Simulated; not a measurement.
**What InF (model cell, started as layered BN type) distorts into**

Aim: this structure of InF (model cell, started as layered BN type) is to be tested for unstable modes, and one is followed downhill.

Program: an electronic-structure code. Level of theory: DFT PBEsol, scalar-relativistic, plane waves, PAW. Results are calculated unless marked as measured.

The structure was built from a prototype and need not be the compound's stable phase.

### 1. The starting structure

It takes space group P6_3/mmc (No. 194, hexagonal). Conventional cell: a = 4.459 Å, b = 4.459 Å, c = 5.557 Å, α = 90.00°, β = 90.00°, γ = 120.00°. Nearest to In lie 3 F at 2.57 Å. F has 3 In at 2.57 Å nearest. Farther neighbours and most contacts between anions are not listed.

### 2. Response at finite wavevector

The cell comes from relaxations at this level that are not shown. The mesh has a single point along some directions, so zone-edge points there are not solved. Linear response on a 2×2×1 q mesh gives force constants as far as a supercell of that size would.

input.yaml reads:

```yaml
crystal:
  lattice:
    - [4.4585767631, 3.0711e-06, 0.0]
    - [-2.2292910412, 3.861239206, 0.0]
    - [0.0, 0.0, 5.5566930877]
  atoms:
    - { symbol: In, position: [0.3333333333, 0.6666666667, 0.25] }
    - { symbol: In, position: [0.6666666667, 0.3333333333, 0.75] }
    - { symbol: F, position: [0.6666666667, 0.3333333333, 0.25] }
    - { symbol: F, position: [0.3333333333, 0.6666666667, 0.75] }
kpoints:
  mp_grid: { grid: [10, 10, 4] }
hamiltonian:
  xc: pbesol
scf:
  occupations: { method: fixed }
output:
  eigenvalues: true
phonons:
  method: dfpt
  dielectric: true
  rigid_motions: translations
  raman: true
  qmesh: [2, 2, 1]
  temperatures: { t_max: 1000, t_step: 50 }
  qpath:
    path:
      - [[0.0, 0.0, 0.0], [0.5, 0.0, 0.0], [0.33333333, 0.33333333, 0.0], [0.0, 0.0, 0.0], [0.0, 0.0, 0.5], [0.5, 0.0, 0.5], [0.33333333, 0.33333333, 0.5], [0.0, 0.0, 0.5]]
      - [[0.5, 0.0, 0.5], [0.5, 0.0, 0.0]]
      - [[0.33333333, 0.33333333, 0.5], [0.33333333, 0.33333333, 0.0]]
    npoints: 10
```

Launch:

```sh
$ dft run input.yaml --threads 4 --pin off --max-ram 7168MiB --backend cpu --events-out ev --progress --plain --runs-dir out
```

Numbers of over 12 decimals in the logs are rounded to 6 here.

Log:

```text
Warning: phonons: the dynamical matrix that this run interpolates holds no multipole term above the dipole-dipole one, and a site of this crystal is no centre of inversion, so its interpolated transverse optical and acoustic branches and sound speeds can stay off near Gamma, and the density of states and the thermodynamics with them. What a run solves at a wave vector of phonons.qpoints, Gamma apart, where the deck admits one, is free of this, and under fd what a larger phonons.supercell samples
Engine: dft, x86_64-unknown-linux-gnu
Pseudopotentials: kind: paw
Pseudopotential: In, paw, valence charge 13, recommended cutoff 420 eV (normal), In.paw
Pseudopotential: F, paw, valence charge 7, recommended cutoff 420 eV (normal), F.paw
Functional definition: PBEsol
  exchange = pbesol_x
  correlation = pbesol_c
Crystal: 4 atoms, lattice volume = 95.662 Å³
Basis set: ecut = 420 eV, 1873 PW (Γ), exchange–correlation on 60×60×80 points (8 copies of the dense FFT grid, shifted against one another)
Bands: 24, of which v1, the nominal top of the filled ones, is band 20 counted from 1 (19 counted from 0)
Symmetry: 24 space group operations
k-points: 117 of 400 (irreducible under 2 space group operations, time reversal used)
Non-local potential: In, projectors of the file, l = 0: 2, l = 1: 2, l = 2: 2, l = 3: 2
Non-local potential: F, projectors of the file, l = 0: 2, l = 1: 2, l = 2: 1
PAW form: soft (Blöchl's): semilocal exchange-correlation on the pseudo side does not see the compensation charge
PAW frozen core: In, regenerated for the run's functional, and the local potential with it (the file was generated under x = pbe(κ = 0.804, μ = 0.219515), c = pbe(β = 0.066725))
PAW frozen core: F, regenerated for the run's functional, and the local potential with it (the file was generated under x = pbe(κ = 0.804, μ = 0.219515), c = pbe(β = 0.066725))
PAW one-centre angular grid: In, 590 points (default); XC on 64 Gauss nodes
PAW one-centre angular grid: F, 110 points (default); XC on 64 Gauss nodes
Initial density: superposition of atomic densities (neutral atoms: chi_scale 0, normalization atom), corrected by the library's trained network
Initial wavefunctions: pseudopotential atomic-orbital guess
Functional: x = pbesol(κ = 0.804, μ = 0.123457), c = pbesol(β = 0.046)
SCF iter   1: F=—  HF=-12651.768256 eV  |F-HF|=—  |Δ(HF+E_count)|=         —  Δρ=1.16e-2  dr2=8.92e-2  ethr=1.77e-3  ⟨swp⟩=4.2  Hψ=9637  notcnv=0  defer=219
preconditioner: auto → Resta (q_TF=auto, 2.359 Å⁻¹)  ε∞=3.9  [insulator: Δε(μ)=1.700 eV  Ē_g=14.043 eV  n_scr=22 (ndim 8)  ℏωp=24.0 eV  f_vac=0.144  ε∞_Penn≈3.9]
SCF iter   2: F=—  HF=-12651.749944 eV  |F-HF|=—  |Δ(HF+E_count)|=   1.83e-2  Δρ=4.41e-3  dr2=1.13e-2  ethr=2.23e-4  ⟨swp⟩=2.0  Hψ=6326  notcnv=0  defer=225
SCF iter   3: F=—  HF=-12651.747656 eV  |F-HF|=—  |Δ(HF+E_count)|=   2.29e-3  Δρ=8.01e-4  dr2=7.29e-4  ethr=2.82e-5  ⟨swp⟩=2.0  Hψ=5358  notcnv=0  defer=231
SCF iter   4: F=—  HF=-12651.748185 eV  |F-HF|=—  |Δ(HF+E_count)|=   5.29e-4  Δρ=2.66e-4  dr2=1.41e-4  ethr=1.82e-6  ⟨swp⟩=3.0  Hψ=5138  notcnv=0  defer=232
SCF iter   5: F=—  HF=-12651.748415 eV  |F-HF|=—  |Δ(HF+E_count)|=   2.30e-4  Δρ=6.39e-5  dr2=8.33e-6  ethr=3.52e-7  ⟨swp⟩=2.0  Hψ=3976  notcnv=0  defer=232
SCF iter   6: F=—  HF=-12651.748433 eV  |F-HF|=—  |Δ(HF+E_count)|=   1.75e-5  Δρ=1.24e-5  dr2=1.20e-7  ethr=2.08e-8  ⟨swp⟩=2.4  Hψ=4336  notcnv=0  defer=3
SCF iter   7: F=—  HF=-12651.748432 eV  |F-HF|=—  |Δ(HF+E_count)|=   9.44e-7  Δρ=2.73e-6  dr2=6.79e-9  ethr=3.00e-10  ⟨swp⟩=2.3  Hψ=4360  notcnv=0
SCF iter   8: F=—  HF=-12651.748432 eV  |F-HF|=—  |Δ(HF+E_count)|=   8.70e-9  Δρ=3.80e-7  dr2=1.00e-10  ethr=1.70e-11  ⟨swp⟩=2.4  Hψ=4284  notcnv=0
SCF iter   9: F=-12651.748432 eV  HF=-12651.748432 eV  |F-HF|=1.82e-12  |Δ(HF+E_count)|=  1.42e-10  Δρ=6.24e-8  dr2=2.66e-12  ethr=1.00e-12  ⟨swp⟩=7.3  Hψ=15984  notcnv=0
SCF 1 converged in 9 iterations: F = -12651.748432 eV  dr2 = 2.66e-12
  greatest PAW one-centre occupation: 0.985 electrons in one spin orbital (limit 2), on the In atom at site 1 (counted from 0), in its partial waves of l = 2
NSCF: frozen V_eff on 2 k-points
DFPT response loops at Γ: preconditioner auto → Resta (q_TF=auto, 2.359 Å⁻¹)  ε∞=5.7 (no band partly filled); β = 1.00, the filter's whole step (`scf.mixing.beta` (0.50) is not read by the response loops at its default; to damp them type it under 1.00, their step now; it binds the ground state too); Broyden in place of MSR1
── the response to a field inside a basis, on 12×12×8 k-points: an SCF that follows is theirs, and a resumed run solves both again ──
Bands: 21, of which v1, the nominal top of the filled ones, is band 20 counted from 1 (19 counted from 0)
k-points: 168
Initial density: handed on by an earlier stage of this run
Initial wavefunctions: pseudopotential atomic-orbital guess (no wavefunctions were taken with the density)
Eigensolver: Dense (168 Hₖ)
SCF iter   1: F=—  HF=-12651.735229 eV  |F-HF|=—  |Δ(HF+E_count)|=         —  Δρ=4.49e-4  dr2=4.62e-5  ethr=1.00e-1
preconditioner: auto → Resta (q_TF=auto, 2.359 Å⁻¹)  ε∞=4.5  [insulator: Δε(μ)=1.672 eV  Ē_g=12.809 eV  n_scr=22 (ndim 8)  ℏωp=24.0 eV  f_vac=0.148  ε∞_Penn≈4.5]
SCF iter   2: F=—  HF=-12651.735219 eV  |F-HF|=—  |Δ(HF+E_count)|=   1.01e-5  Δρ=1.59e-4  dr2=1.70e-5  ethr=1.15e-7
SCF iter   3: F=—  HF=-12651.735217 eV  |F-HF|=—  |Δ(HF+E_count)|=   2.15e-6  Δρ=9.11e-5  dr2=1.76e-6  ethr=4.26e-8
SCF iter   4: F=—  HF=-12651.735217 eV  |F-HF|=—  |Δ(HF+E_count)|=   1.31e-7  Δρ=2.42e-5  dr2=1.35e-7  ethr=4.41e-9
SCF iter   5: F=—  HF=-12651.735217 eV  |F-HF|=—  |Δ(HF+E_count)|=   8.09e-9  Δρ=3.21e-6  dr2=3.65e-9  ethr=3.38e-10
SCF iter   6: F=-12651.735217 eV  HF=-12651.735217 eV  |F-HF|=3.46e-11  |Δ(HF+E_count)|=  3.35e-10  Δρ=2.37e-7  dr2=4.82e-11  ethr=9.12e-12
SCF 1 converged in 6 iterations: F = -12651.735217 eV  dr2 = 4.82e-11
DFPT response loops at Γ: preconditioner auto → Resta (q_TF=auto, 2.359 Å⁻¹)  ε∞=6.0 (no band partly filled); β = 1.00, the filter's whole step (`scf.mixing.beta` (0.50) is not read by the response loops at its default; to damp them type it under 1.00, their step now; it binds the ground state too); Broyden in place of MSR1
DFPT response loops at Γ: mixed as the last ones told, above
WARN: field response: ε∞ stands inside a basis, on 12×12×8 points; the force constants stand on the 10×10×4 k-mesh, whose period is 12.25 times the interband length at k = (0.3000, 0.3000, -0.5000), direct gap 2.225 eV, under 14: take them and everything formed from them as unconverged, and compare with a denser kpoints.mp_grid
NSCF: frozen V_eff on 42 k-points
NSCF: frozen V_eff on 312 k-points
DFPT response loops at q = (0, -0.5, 0) (fractional): preconditioner auto → Resta (q_TF=auto, 2.359 Å⁻¹)  ε∞=5.7 (no band partly filled); β = 1.00, the filter's whole step (`scf.mixing.beta` (0.50) is not read by the response loops at its default; to damp them type it under 1.00, their step now; it binds the ground state too); Broyden in place of MSR1
SCF converged after 9 iterations
Free energy (F): -12651.748432 eV
Harris-Foulkes:  -12651.748432 eV  (|F-HF|=1.82e-12)
Internal energy: -12651.748432 eV  (E = F + TS)
E sigma→0 (E₀):  -12651.748432 eV
Fermi energy:    4.475812 eV
--- Per-component energies (eV) ---
  E_band       = -230.514168
  E_kinetic    = 888.310570
  E_local      = -3979.111162  (includes V_loc(G=0)·N_el)
  E_nonlocal   = 881.943578
  E_hartree    = 1549.019129
  E_xc         = -585.144198
  E_vxc        = -402.528550  (∫ρ·V_xc dr)
  E_paw        = -8542.832070  (= ΣΔE_a)
  E_vpaw       = -717.170978  (= ΣTr[D̂ρ^β])
  E_aug_tail   = 0.004075  (compensation charges beyond the density's cutoff)
  E_ewald      = -2864.495043
  E_core_change = 0.556690  (= ΣΔE_core)
  E_smearing   = -0.000000  (= −TS)
  E_closure    = 0.000000  (closes the sum)
  Σ components = -12651.748432   (vs F -12651.748432, Δ=0.00e0)
--- Band table (eV; the first three rows and the last of 117) ---
  k-point 0: bands = [... 16 lower, 0.7560, 0.7560, 0.8299, 3.1902, 7.5858, 9.9567, 9.9567, 10.1029]
  k-point 1: bands = [... 16 lower, 0.7216, 0.7216, 1.6305, 3.2087, 7.8806, 9.9174, 9.9174, 10.0157]
  k-point 2: bands = [... 16 lower, 0.6255, 0.6255, 2.6853, 2.6853, 9.2902, 9.2902, 9.9044, 9.9044]
  k-point 116: bands = [... 16 lower, 0.5475, 0.7880, 3.4417, 4.3458, 6.8611, 7.3742, 8.4984, 9.5328]
--- Phonons (Γ-DFPT): 4 representative perturbations + reference, on 117 of 400 k-points (Σ response iterations 13) ---
  k mesh reduced under 2 symmetry operations, with k and −k counted as one. Each operation leaves every solved perturbation unchanged. A smaller set is not considered because the run solves the response to a homogeneous field
  ASR residual: 4.625e-5 → 0.000e0 eV/Å²; symmetrization residual: 1.176e-4 eV/Å²
  ASR residual per site (eV/Å²): 4.63e-5 4.63e-5 3.96e-5 3.96e-5
  Γ frequencies (cm⁻¹): -175.78 -77.54 -56.26 -56.26 0.00 0.00 0.00 73.45 73.45 73.60 101.55 101.55
  ε∞ (high-frequency dielectric tensor):
        5.251015    -0.000000     0.000000
       -0.000000     5.251015    -0.000000
        0.000000    -0.000000     6.215668
  softest optical mode at Γ: -175.78 cm⁻¹; the repairs (sum rule, projections) moved no ω² at Γ by more than (4.56 cm⁻¹)²
  Born effective charges Z* (e; rows j = field, columns β = displacement):
    site 0:
         1.58250   -0.00000    0.00000
        -0.00000    1.58250    0.00000
         0.00000   -0.00000    1.87863
    site 1:
         1.58250   -0.00000    0.00000
        -0.00000    1.58250   -0.00000
         0.00000   -0.00000    1.87863
    site 2:
        -1.58250    0.00000   -0.00000
         0.00000   -1.58250    0.00000
        -0.00000    0.00000   -1.87863
    site 3:
        -1.58250    0.00000   -0.00000
         0.00000   -1.58250    0.00000
        -0.00000    0.00000   -1.87863
  Z* charge neutrality: 8.935e-3 e pre-enforcement
  solved inside a basis spanned on kpoints, on 12×12×8 k-points transformed towards the longest dipole: ε∞ is read to err by 2.4e-2, Z* by 1.7e-2 e (field_mesh: kpoints solves on kpoints); Z* is corrected for what the basis lacks
  Raman tensors (in the event stream and the table raman_tensors.tsv): an entry may err by 4.0e-1 Å², one of the second-order susceptibility by 2.4e-19 pm/V (basis, points and sum rule); their sum over the sites missed zero by 3.775e-15 Å² ahead of its enforcement
  optical modes at Γ without the LO–TO term, one row a degenerate level:
      ω (cm⁻¹)  modes    IR ((D/Å)²/amu)  static Raman (Å⁴/amu)  depolarisation
       -175.78      1             0.0000                 0.0000               —
        -77.54      1             9.9898                 0.0000               —
        -56.26      2             0.0000                42.4532           0.750
         73.45      2             0.0000                40.4543           0.750
         73.60      1             0.0000                 0.0000               —
        101.55      2            14.1773                 0.0000               —
  optical modes at Γ + LO–TO along q̂ = [1.0000, 0.0000, 0.0000]:
      ω (cm⁻¹)  modes    IR ((D/Å)²/amu)  static Raman (Å⁴/amu)  depolarisation
       -175.78      1             0.0000                 0.0000               —
        -77.54      1             9.9898                 0.0000               —
        -56.26      2             0.0000                42.4532           0.750
         73.45      2             0.0000                40.4543           0.750
         73.60      1             0.0000                 0.0000               —
        101.55      1             7.0887                 0.0000               —
        201.02      1             7.0887                 0.0000               —
  optical modes at Γ + LO–TO along q̂ = [0.0000, 1.0000, 0.0000]:
      ω (cm⁻¹)  modes    IR ((D/Å)²/amu)  static Raman (Å⁴/amu)  depolarisation
       -175.78      1             0.0000                 0.0000               —
        -77.54      1             9.9898                 0.0000               —
        -56.26      2             0.0000                42.4532           0.750
         73.45      2             0.0000                40.4543           0.750
         73.60      1             0.0000                 0.0000               —
        101.55      1             7.0887                 0.0000               —
        201.02      1             7.0887                 0.0000               —
  optical modes at Γ + LO–TO along q̂ = [0.0000, 0.0000, 1.0000]:
      ω (cm⁻¹)  modes    IR ((D/Å)²/amu)  static Raman (Å⁴/amu)  depolarisation
       -175.78      1             0.0000                 0.0000               —
        -56.26      2             0.0000                42.4532           0.750
         73.45      2             0.0000                40.4543           0.750
         73.60      1             0.0000                 0.0000               —
        101.55      2            14.1773                 0.0000               —
        172.69      1             9.9898                 0.0000               —
--- Phonons (arbitrary-q DFPT): 2 irreducible q on the 2×2×1 mesh ---
  q = [0.0000, 0.0000, 0.0000] (star 1, of the zone-centre solve; hermiticity 1.78e-4, symmetrization 8.90e-5): -175.78 -77.54 -56.26 -56.26 -0.00 -0.00 0.00 73.45 73.45 73.60 101.55 101.55
  q = [0.0000, -0.5000, 0.0000] (star 3, 6 solved perturbations in 810 linear systems a pass and spin channel, the states on 156 of 400 k-point pairs; hermiticity 7.35e-6, symmetrization 1.65e-6): -149.50 -133.87 -113.19 -72.55 33.88 44.42 53.58 67.16 81.80 90.95 120.77 174.04
  sum rule: each row above includes the acoustic sum rule's correction from the zone centre's row sums; it moved no ω² by more than (0.75 cm⁻¹)²
  mesh force constants: q→R imaginary residual 6.34e-18; ASR residual 4.625e-5 → 0.000e0 eV/Å²; symmetrization residual 1.332e-15 eV/Å²
  interpolated dispersion: 94 rows × 12 modes
  density of states and harmonic sums: on the 16×16×11 q-mesh, interpolated from the force constants of a 2×2×1 supercell (with the dipole–dipole term)
  largest difference from the sums on the solved wave vectors: F 1.97e-1 eV, S 2.63e-4 and C_V 6.57e-5 eV/K
  zero-point energy: 0.039135 eV/cell   skipped modes (ω ≤ 0): 728, of them read as no rigid motion or as one in doubt: 725 (3.987e0 modes/cell left out, lowest -175.78 cm⁻¹)   left out of the sums: 3.32e-1 of the cell's modes: C_V's classical limit lies that fraction below 3 k_B per atom; for a crystal, a wire or a layer, F and S can be off by more, and a phonons.interpolated_qmesh denser along its periods is the remedy for the sampling
```

The job ended after 12 min (4 threads of Intel Xeon 6975P-C (Granite Rapids), shared host; peak memory 2.8 GiB; 41 min of CPU time).

Reading the cycles: dr2 is the Hartree energy of the density residual (eV), the measure of convergence; HF is the Harris–Foulkes estimate of the energy, which meets the free energy F at convergence.

This step gave:

* gap on the k-mesh: 1.815 eV
* volume per atom: 23.92 Å³
* sum-rule residual before enforcement: 4.63e-5 eV/Å²
* miss of the charge sum rule: 0.008935 e
* estimated error of the dielectric tensor: 0.02436
* estimated error of the Born charges: 0.01674 e
* point group: 6/mmm
* highest optical mode at the zone centre (no LO-TO term): 101.5 cm⁻¹
* lowest optical zone-centre mode: -175.8 cm⁻¹
* mean high-frequency dielectric constant: 5.573
* largest Born charge (third of the trace): 1.681 e
* top of the zone-centre spectrum with the field: 201.0 cm⁻¹
* lowest mode on the q mesh (acoustic modes at Γ apart): -175.8 cm⁻¹
* highest frequency at a solved wavevector (no LO-TO term at Γ): 174.0 cm⁻¹

Frequencies (cm⁻¹) solved at each irreducible wavevector; negative means imaginary. Frequencies by wavevector, by row:

```csv
q in reciprocal lattice units,star,mode 1,mode 2,mode 3,mode 4,mode 10,mode 11,mode 12
0 0 0,1,-175.8,-77.5,-56.3,-56.3,73.6,101.5,101.5
0 -0.5 0,3,-149.5,-133.9,-113.2,-72.5,91,120.8,174
```

Symmetry leaves 2 wavevectors to solve. The lowest mode among them, the acoustic zeros apart, lies at Γ and is imaginary, 175.8i cm⁻¹, so the energy falls along it.

The log warns of the k mesh: “the force constants stand on the 10×10×4 k-mesh, whose period is 12.25 times the interband length at k = (0.3000, 0.3000, -0.5000), direct gap 2.225 eV, under 14: take them and everything formed from them as unconverged”.

### 3. The mode frozen in, largest atomic shift 0 Å

The mode followed lies at q = (0, -0.5, 0) with frequency 149.5i cm⁻¹, one of the unstable modes though not the softest. At small amplitude the distorted cell has space group no. 62 by a symmetry search on the positions. The undistorted cell that holds it gives the zero of energy on the same k mesh.

System of this step: InF (model cell, started as layered BN type). It takes space group P6_3/mmc (No. 194, hexagonal). The conventional cell has a = 4.459 Å, b = 4.459 Å, c = 5.557 Å, α = 90.00°, β = 90.00°, γ = 120.00°. In has 3 F at 2.57 Å nearest. Nearest to F lie 3 In at 2.57 Å. Farther neighbours and most contacts between anions are not listed.

input.yaml reads:

```yaml
crystal:
  lattice:
    - [-4.4585767631, -3.0711e-06, 0.0]
    - [0.0, 0.0, -5.5566930877]
    - [5.3194e-06, -7.7224814832, 0.0]
  atoms:
    - { symbol: In, position: [0.5, 0.75, 0.1666666667] }
    - { symbol: In, position: [0.0, 0.75, 0.6666666667] }
    - { symbol: In, position: [0.0, 0.25, 0.3333333333] }
    - { symbol: In, position: [0.5, 0.25, 0.8333333333] }
    - { symbol: F, position: [0.0, 0.75, 0.3333333333] }
    - { symbol: F, position: [0.5, 0.75, 0.8333333333] }
    - { symbol: F, position: [0.5, 0.25, 0.1666666667] }
    - { symbol: F, position: [0.0, 0.25, 0.6666666667] }
kpoints:
  mp_grid: { grid: [6, 4, 4] }
hamiltonian:
  xc: pbesol
scf:
  occupations: { method: gaussian, width: 0.02 }
output:
  forces: true
  stress: true
  eigenvalues: true
```

Log:

```text
[...]
Crystal: 8 atoms, lattice volume = 191.324 Å³
Basis set: ecut = 420 eV, 3745 PW (Γ), exchange–correlation on 60×80×108 points (8 copies of the dense FFT grid, shifted against one another)
Bands: 48, of which v1, the nominal top of the filled ones, is band 40 counted from 1 (39 counted from 0)
Symmetry: 16 space group operations
[...]
k-points: 36 of 96
[...]
k-point 0: bands = [... 36 lower, 0.8299, 3.0838, 3.1901, 4.1458, 6.5771, 7.5858, 8.8834, 9.1650, ... 4 higher]
  k-point 1: bands = [... 36 lower, 1.2271, 2.6948, 3.4166, 4.1450, 6.9065, 7.6666, 8.3804, 9.0357, ... 4 higher]
  k-point 2: bands = [... 36 lower, 1.9627, 1.9627, 3.8643, 3.8643, 7.8077, 7.8077, 7.9223, 7.9223, ... 4 higher]
  k-point 35: bands = [... 36 lower, 4.1931, 4.1931, 4.1931, 4.1931, 6.2941, 6.2941, 6.2941, 6.2941, ... 4 higher]
[key lines of the parts left out:]
SCF converged after 7 iterations
Free energy (F): -25303.496897 eV
Fermi energy:    5.408705 eV
P = ⅓ Tr σ = 0.0017 GPa (0.017 kbar)
```

Elapsed: 2.2 s, on 4 threads; peak memory 0.71 GiB.

Numbers from this step:

```yaml
pressure: 0.001736 GPa
gap_on_the_k_mesh: 1.764 eV
energy_from_the_undistorted_cell: 0 meV/atom
```

At this level the gap is 1.76 eV on the k-mesh of the self-consistent run, which can miss the band edges.

(Part 1 of 2 ends here.)

[Logs are printed without paths, hosts, clocks, repeated set-up lines and the standing remarks that a program may print on its own settings, such as how far it seeks lower states.]

[Hosts, paths, dates, database ids (printed as entryN), source tags and the programs' standing remarks are cut or masked in the printed files.]
